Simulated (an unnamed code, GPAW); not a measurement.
# 2H-MoSTe bilayer, 3R (AB) in an electric field

Wanted: the out-of-plane polarisability of 2H-MoSTe bilayer, 3R (AB).

Calculated with GPAW 26.7.0 and the unnamed code; unnamed-code plane waves; layer without images along its normal, relaxation of atoms and in-plane cell, with D3(BJ) dispersion, in the first sound run; inputs show where later runs differ.

Report form: the programs' logs are mostly left out.

## (1) The structure

The cell holds 6 atoms: 2 Te, 2 Mo and 2 S. Cell: a = 3.365 Å, b = 3.365 Å, c = 28.149 Å, α = 90.0°, β = 90.0°, γ = 120.0°. Regions: layer 1: 2H-MoSTe, 3 atoms (1 Te, 1 Mo and 1 S); layer 2: 2H-MoSTe, 3 atoms (1 Te, 1 Mo and 1 S). Vacuum lies along c.

Coordinates:

```cif
data_structure
_symmetry_space_group_name_H-M 'P 1'
_symmetry_Int_Tables_number 1
_cell_length_a 3.3650
_cell_length_b 3.3650
_cell_length_c 28.1487
_cell_angle_alpha 90.000
_cell_angle_beta 90.000
_cell_angle_gamma 120.000
_cell_volume 276.03
loop_
_atom_site_label
_atom_site_type_symbol
_atom_site_fract_x
_atom_site_fract_y
_atom_site_fract_z
_atom_site_occupancy
Te1 Te 0.33333 0.66667 0.31973 1
Mo2 Mo 0.00000 0.00000 0.39067 1
S3 S 0.33333 0.66667 0.44405 1
Te4 Te 0.66667 0.33333 0.55595 1
Mo5 Mo 0.33333 0.66667 0.62689 1
S6 S 0.66667 0.33333 0.68027 1
```

## (2) Relaxation

Forces are removed first; all later runs use this geometry.

File input.yaml:

```yaml
crystal:
  lattice:
    - [3.365, 0.0, 0.0]
    - [-1.6825, 2.9141754837, 0.0]
    - [0.0, 0.0, 28.1487031082]
  atoms:
    - { symbol: Te, position: [0.3333333333, 0.6666666667, 0.3197305384] }
    - { symbol: Mo, position: [0.0, 0.0, 0.3906696655] }
    - { symbol: S, position: [0.3333333333, 0.6666666667, 0.4440471558] }
    - { symbol: Te, position: [0.6666666667, 0.3333333333, 0.5559528442] }
    - { symbol: Mo, position: [0.3333333333, 0.6666666667, 0.6268919713] }
    - { symbol: S, position: [0.6666666667, 0.3333333333, 0.6802694616] }
  periodic: [true, true, false]
kpoints:
  mp_grid: { grid: [9, 9, 1] }
hamiltonian:
  xc: pbe
  dispersion: d3bj
scf:
  occupations: { method: fermi_dirac, width: 0.05 }
relax:
  f_tol: 0.01
  max_steps: 90
  cell: {}
```

Launch:

```console
$ dft run input.yaml --threads 4 --pin off --max-ram 8192MiB --backend cpu --events-out ev --progress --plain --runs-dir out
```

Wall time 23 s (4 threads of Intel Xeon 6975P-C (Granite Rapids), shared host); peak memory 0.97 GiB; 85 s of CPU time.

The steps of the relaxation:

```tsv
step	energy less that of the first step (eV)	largest force component (eV/Å)	volume (Å³)
1	0.0000	1.1211	432.43
2	0.1798	2.4166	422.12
3	-0.1636	0.2967	423.02
4	-0.1796	0.0380	422.99
5	-0.1800	0.0223	422.91
6	-0.1802	0.0072	422.73
7*	-0.1797	0.0072	422.73
```

Relaxation steps marked * repeat the geometry before them on a plane-wave basis chosen anew for their cell, so energy and pressure can jump there. Relaxation step 2 was tried and not accepted.

Forces are held to the 6 operations that the run works with; a distortion that breaks them can't arise in this run.

```tsv
cell as run	before	after	change
a (Å)	3.365	3.327	-1.1 %
b (Å)	3.365	3.327	-1.1 %
```

The atoms that moved most (Å, along periodic axes as changes of fractional coordinates times the final cell, across vacuum about the mean position):

```tsv
atom	dx	dy	dz	length
Te1	0.000	0.000	0.208	0.208
S6	0.000	0.000	-0.189	0.189
Mo5	0.000	0.000	-0.161	0.161
Mo2	0.000	0.000	0.122	0.122
S3	0.000	0.000	0.095	0.095
Te4	0.000	0.000	-0.075	0.075
```

Final coordinates:

```cif
data_structure
_symmetry_space_group_name_H-M 'P 1'
_symmetry_Int_Tables_number 1
_cell_length_a 3.3271
_cell_length_b 3.3271
_cell_length_c 44.0974
_cell_angle_alpha 90.000
_cell_angle_beta 90.000
_cell_angle_gamma 120.000
_cell_volume 422.73
loop_
_atom_site_label
_atom_site_type_symbol
_atom_site_fract_x
_atom_site_fract_y
_atom_site_fract_z
_atom_site_occupancy
Te1 Te 0.33333 0.66667 0.20881 1
Mo2 Mo 0.00000 0.00000 0.25215 1
S3 S 0.33333 0.66667 0.28560 1
Te4 Te 0.66667 0.33333 0.35317 1
Mo5 Mo 0.33333 0.66667 0.39651 1
S6 S 0.66667 0.33333 0.42996 1
```

Numbers from this step:

| Property | Result |
| --- | --- |
| free energy | -25681.6369 eV |
| smearing term TS | 0.005086 eV |
| gap by band count | 0.1862 eV |
| symmetry operations | 6 |

The relaxation lowered the energy of the cell by 0.180 eV.

## (3) Plane waves, PBE

With the geometry fixed, the planar mean of the potential gives the vacuum level on each side.

This step: GPAW, PAW setups; slab in vacuum (GPAW 26.7.0).

The cell differs from the one that the last finished run ended in (c 44.097 → 27.752 Å).

File run.py:

```python
import json
import numpy as np
from ase import Atoms
from gpaw import GPAW, PW

slab = Atoms(
    ['Te', 'Mo', 'S', 'Te', 'Mo', 'S'],
    positions=[
        [0.00000, 1.92088, 9.00000],
        [0.00000, 0.00000, 10.91132],
        [0.00000, 1.92088, 12.38630],
        [1.66353, 0.96044, 15.36593],
        [0.00000, 1.92088, 17.27697],
        [1.66353, 0.96044, 18.75203]],
    cell=[[3.32706, -0.0, 0.0], [-1.66353, 2.88132, -0.0], [0.0, -0.0, 27.752]],
    pbc=[True, True, False])

slab.calc = GPAW(mode=PW(400), xc='PBE', kpts={'size': (9, 9, 1), 'gamma': True},
                 occupations={'name': 'fermi-dirac', 'width': 0.05}, nbands='160%',
                 convergence={'density': 1e-05}, maxiter=200,
                 poissonsolver={'dipolelayer': 'xy'},
                 symmetry={'tolerance': 1e-3}, txt='slab.txt')
result = {}
energy = slab.get_potential_energy()
fermi = slab.calc.get_fermi_level()
v = slab.calc.get_electrostatic_potential().mean((0, 1)) - fermi
n = slab.calc.get_pseudo_density().mean((0, 1))
L = slab.cell[2, 2]
z = np.arange(len(v)) * L / len(v)
low, high = slab.positions[:, 2].min(), slab.positions[:, 2].max()
below, above = np.interp([low - 6.8, high + 6.8], z, v)
slopes = [np.interp(x, z, np.gradient(v, z)) for x in (low - 6.8, high + 6.8)]
eps = np.array([[slab.calc.get_eigenvalues(k, s) for k in range(len(slab.calc.get_ibz_k_points()))]
                for s in range(slab.calc.get_number_of_spins())]) - fermi
top, bottom = eps[eps < 0].max(), eps[eps > 0].min()
dipole = slab.get_dipole_moment()[2]
print(f'energy {energy:.4f} eV, Fermi level {fermi:.4f} eV, dipole {dipole:.5f} e A')
print(f'potential 6.8 A off the faces, from the Fermi level: lower {below:.4f} eV, upper {above:.4f} eV')
print(f'slope of the potential there: lower {slopes[0]:.5f}, upper {slopes[1]:.5f} eV/A')
print(f'nearest levels on the mesh: {top:.4f} and {bottom:.4f} eV')
print('magnetic moment', round(slab.get_magnetic_moment(), 3))
result.update(energy=energy, fermi=fermi, dipole=dipole, below=below, above=above, slopes=slopes, edges=[top, bottom],
              z=z.tolist(), v=v.tolist(), n=n.tolist(), positions=slab.positions.tolist(),
              forces=slab.get_forces(apply_constraint=False).tolist(), moments=slab.get_magnetic_moments().tolist())
json.dump(result, open('result.json', 'w'))
```

Launch:

```console
$ OMP_NUM_THREADS=1 OPENBLAS_NUM_THREADS=1 python run.py
```

Numbers from this step:

| Item | Value |
| --- | --- |
| dipole along the normal | -0.1258 e·Å |
| levels nearest the Fermi level on the mesh | -0.04923, 0.1326 eV from the Fermi level |
| upper work function | 5.783 eV |
| lower work function | 3.424 eV |

The electrostatic potential energy of an electron (without an applied field's), less the Fermi level, planar mean oscillates, so the rows of the table below give means over windows of 1.85 Å about each position, cut where the curve ends. Its maxima inside the range that stand out by 2 % of the span (Å: eV): 10.0: -5.13, 11.7: -7.17, 13.7: 3.20, 16.3: -4.22, 18.1: -6.19, 26.2: 5.78. Its minima: 9.0: -25.1, 10.9: -21.1, 12.3: -17.8, 15.4: -24.1, 17.3: -20.2, 18.7: -16.8.

The electrostatic potential energy of an electron (without an applied field's), less the Fermi level, planar mean by z; means over each step:

```tsv
z (Å)	electrostatic potential energy of an electron (without an applied field's), less the Fermi level, planar mean (eV)
0.93	3.54
2.78	3.42
4.63	3.42
6.48	3.27
8.33	-9.74
10.18	-12.6
12.03	-11.7
13.88	0.426
15.73	-13.4
17.58	-12.5
19.43	-3.19
21.28	5.73
23.13	5.78
24.98	5.78
26.83	5.72
```

The pseudo valence density, planar mean oscillates, so the rows of the table below give means over windows of 2.47 Å about each position, cut where the curve ends. Its maxima inside the range that stand out by 2 % of the span (Å: e/Å³): 8.4: 0.333, 10.9: 1.48, 14.8: 0.333, 17.3: 1.48. Its minima: 9.0: 0.121, 13.8: 0.0717, 15.4: 0.123.

Table of pseudo valence density, planar mean by z; means over each step:

z (Å), pseudo valence density, planar mean (e/Å³) and a bar:
```
     3.71       0.00 
     6.17       0.01 
     8.64       0.23 ##########
    11.11       0.72 ##############################
    13.58       0.21 #########
    16.05       0.48 ####################
    18.52       0.53 ######################
    20.99       0.01 #
    23.46       0.00
```

Force by atom:

```tsv
atom	x (eV/Å)	y (eV/Å)	z (eV/Å)	size
Te1	0.000	0.000	-0.089	0.089
Mo2	0.000	0.000	-0.149	0.149
S3	0.000	0.000	0.006	0.006
Te4	0.000	0.000	0.102	0.102
Mo5	0.000	0.000	0.008	0.008
S6	0.000	0.000	0.121	0.121
```

The potential is flat to 2.3e-4 eV/Å where it is read, so the vacuum is wide enough. The geometry is the other program's minimum (found with a dispersion term); here the largest force on a free atom is 0.15 eV/Å.

## (4) Field on

A uniform field along the normal polarises the slab; the atoms stay fixed, so this is the electronic response alone.

run.py, as its differences from that of step 3:

```diff
@@ -4,2 +4,3 @@
 from gpaw import GPAW, PW
+from gpaw.external import ConstantElectricField
 
@@ -21,2 +22,3 @@
                  poissonsolver={'dipolelayer': 'xy'},
+                 external=ConstantElectricField(-0.2, [0, 0, 1]),
                  symmetry={'tolerance': 1e-3}, txt='slab.txt')
```

Numbers from this step:

* dipole along the normal: -0.2514 e·Å
* levels nearest the Fermi level on the mesh: -0.08457, 0.1602 eV from the Fermi level
* potential below the slab, the applied field's own ramp left out: 2.199 eV from the Fermi level
* potential above the slab, the applied field's own ramp left out: 6.945 eV from the Fermi level

The electrostatic potential energy of an electron (without an applied field's), less the Fermi level, planar mean oscillates, so the rows of the table below give means over windows of 1 Å about each position, cut where the curve ends. Its maxima inside the range that stand out by 2 % of the span (Å: eV): 10.0: -5.88, 11.7: -7.58, 13.8: 3.16, 16.3: -3.75, 18.1: -5.37, 26.2: 6.95. Its minima: 9.0: -26.0, 10.9: -21.7, 12.3: -18.0, 15.3: -23.8, 17.3: -19.5, 18.7: -15.9.

Electrostatic potential energy of an electron (without an applied field's), less the Fermi level, planar mean against z; means over each step:

z (Å), electrostatic potential energy of an electron (without an applied field's), less the Fermi level, planar mean (eV) and a bar from the least value:
```
        0        3.1 ##########################
        1        2.2 #########################
        2        2.2 #########################
        3        2.2 #########################
        4        2.2 #########################
        5        2.2 #########################
        6        2.2 #########################
        7        1.9 #########################
        8       -3.5 ###################
        9      -21.0 
       10       -8.7 #############
       11      -17.4 ####
       12      -12.0 ##########
       13       -4.0 ##################
       14        1.9 #########################
       15      -14.8 #######
       16      -10.1 ############
       17      -13.7 ########
       18       -8.9 #############
       19       -8.5 #############
       20        5.5 ############################
       21        6.9 ##############################
       22        6.9 ##############################
       23        6.9 ##############################
       24        6.9 ##############################
       25        6.9 ##############################
       26        6.9 ##############################
       27        6.9 ##############################
```

Force by atom:

```tsv
atom	x (eV/Å)	y (eV/Å)	z (eV/Å)	size
Te1	0.000	0.000	-0.093	0.093
Mo2	0.000	0.000	-0.145	0.145
S3	0.000	0.000	0.003	0.003
Te4	0.000	0.000	0.101	0.101
Mo5	0.000	0.000	-0.003	0.003
S6	0.000	0.000	0.137	0.137
```

The dipole is now -0.251 e Å, against -0.13 in the run without a field.

## (5) In a field

run.py, as its differences from that of step 4:

```diff
@@ -22,3 +22,3 @@
                  poissonsolver={'dipolelayer': 'xy'},
-                 external=ConstantElectricField(-0.2, [0, 0, 1]),
+                 external=ConstantElectricField(-0.1, [0, 0, 1]),
                  symmetry={'tolerance': 1e-3}, txt='slab.txt')
```

Numbers from this step:

| Property | Result |
| --- | --- |
| dipole along the normal | -0.1884 e·Å |
| levels nearest the Fermi level on the mesh | -0.06589, 0.1449 eV from the Fermi level |
| potential below the slab, the applied field's own ramp left out | 2.808 eV from the Fermi level |
| potential above the slab, the applied field's own ramp left out | 6.365 eV from the Fermi level |

The electrostatic potential energy of an electron (without an applied field's), less the Fermi level, planar mean oscillates, so the rows of the table below give means over windows of 1 Å about each position, cut where the curve ends. Its maxima inside the range that stand out by 2 % of the span (Å: eV): 10.0: -5.51, 11.7: -7.37, 13.7: 3.18, 16.3: -3.99, 18.1: -5.78, 26.4: 6.37. Its minima: 9.0: -25.5, 10.9: -21.4, 12.3: -17.9, 15.4: -24.0, 17.3: -19.9, 18.7: -16.3.

The electrostatic potential energy of an electron (without an applied field's), less the Fermi level, planar mean by z; means over each step:

```tsv
z (Å)	electrostatic potential energy of an electron (without an applied field's), less the Fermi level, planar mean (eV)
0	3.47
1	2.81
2	2.81
3	2.81
4	2.81
5	2.81
6	2.79
7	2.45
8	-2.93
9	-20.5
10	-8.29
11	-17.2
12	-11.9
13	-3.91
14	1.93
15	-14.9
16	-10.3
17	-14.0
18	-9.31
19	-8.98
20	4.96
21	6.30
22	6.36
23	6.36
24	6.37
25	6.37
26	6.36
27	6.32
```

Force by atom:

```tsv
atom	x (eV/Å)	y (eV/Å)	z (eV/Å)	size
Te1	0.000	0.000	-0.090	0.090
Mo2	0.000	0.000	-0.148	0.148
S3	0.000	0.000	0.005	0.005
Te4	0.000	0.000	0.102	0.102
Mo5	0.000	0.000	0.002	0.002
S6	0.000	0.000	0.130	0.130
```

The dipole is now -0.188 e Å, against -0.13 in the run without a field.

## (6) Field on

run.py, as its differences from that of step 5:

```diff
@@ -22,3 +22,3 @@
                  poissonsolver={'dipolelayer': 'xy'},
-                 external=ConstantElectricField(-0.1, [0, 0, 1]),
+                 external=ConstantElectricField(-0.05, [0, 0, 1]),
                  symmetry={'tolerance': 1e-3}, txt='slab.txt')
```

The electrostatic potential energy of an electron (without an applied field's), less the Fermi level, planar mean oscillates, so the rows of the table below give means over windows of 1 Å about each position, cut where the curve ends. Its maxima inside the range that stand out by 2 % of the span (Å: eV): 10.0: -5.32, 11.7: -7.27, 13.7: 3.19, 16.3: -4.11, 18.1: -5.98, 26.2: 6.08. Its minima: 9.0: -25.3, 10.9: -21.2, 12.3: -17.8, 15.4: -24.0, 17.3: -20.0, 18.7: -16.6.

The electrostatic potential energy of an electron (without an applied field's), less the Fermi level, planar mean by z; means over each step:

z (Å), electrostatic potential energy of an electron (without an applied field's), less the Fermi level, planar mean (eV) and a bar from the least value:
```
        0        3.7 ###########################
        1        3.1 ###########################
        2        3.1 ###########################
        3        3.1 ###########################
        4        3.1 ###########################
        5        3.1 ###########################
        6        3.1 ###########################
        7        2.8 ##########################
        8       -2.7 ####################
        9      -20.3 
       10       -8.1 ##############
       11      -17.0 ####
       12      -11.8 ##########
       13       -3.9 ###################
       14        1.9 #########################
       15      -14.9 ######
       16      -10.4 ###########
       17      -14.1 #######
       18       -9.5 ############
       19       -9.2 #############
       20        4.7 ############################
       21        6.0 ##############################
       22        6.1 ##############################
       23        6.1 ##############################
       24        6.1 ##############################
       25        6.1 ##############################
       26        6.1 ##############################
       27        6.0 ##############################
```

## (7) In a field

run.py, as its differences from that of step 6:

```diff
@@ -22,3 +22,3 @@
                  poissonsolver={'dipolelayer': 'xy'},
-                 external=ConstantElectricField(-0.05, [0, 0, 1]),
+                 external=ConstantElectricField(0.05, [0, 0, 1]),
                  symmetry={'tolerance': 1e-3}, txt='slab.txt')
```

The electrostatic potential energy of an electron (without an applied field's), less the Fermi level, planar mean oscillates, so the rows of the table below give means over windows of 1.85 Å about each position, cut where the curve ends. Its maxima inside the range that stand out by 2 % of the span (Å: eV): 10.0: -4.94, 11.7: -7.07, 13.7: 3.21, 16.3: -4.35, 18.1: -6.39, 26.2: 5.49. Its minima: 9.0: -24.8, 10.9: -21.0, 12.3: -17.7, 15.4: -24.2, 17.3: -20.3, 18.7: -17.1.

Electrostatic potential energy of an electron (without an applied field's), less the Fermi level, planar mean against z; means over each step:

```tsv
z (Å)	electrostatic potential energy of an electron (without an applied field's), less the Fermi level, planar mean (eV)
0.93	3.82
2.78	3.73
4.63	3.73
6.48	3.57
8.33	-9.47
10.18	-12.4
12.03	-11.6
13.88	0.426
15.73	-13.5
17.58	-12.7
19.43	-3.45
21.28	5.44
23.13	5.49
24.98	5.49
26.83	5.44
```

## (8) In a field

run.py, as its differences from that of step 7:

```diff
@@ -22,3 +22,3 @@
                  poissonsolver={'dipolelayer': 'xy'},
-                 external=ConstantElectricField(0.05, [0, 0, 1]),
+                 external=ConstantElectricField(0.1, [0, 0, 1]),
                  symmetry={'tolerance': 1e-3}, txt='slab.txt')
```

(Part 1 of 2 ends here.)

[Logs are printed without paths, hosts, clocks, repeated set-up lines and the standing remarks that a program may print on its own settings, such as how far it seeks lower states.]

[Hosts, paths, dates, database ids (printed as entryN), source tags and the programs' standing remarks are cut or masked in the printed files.]
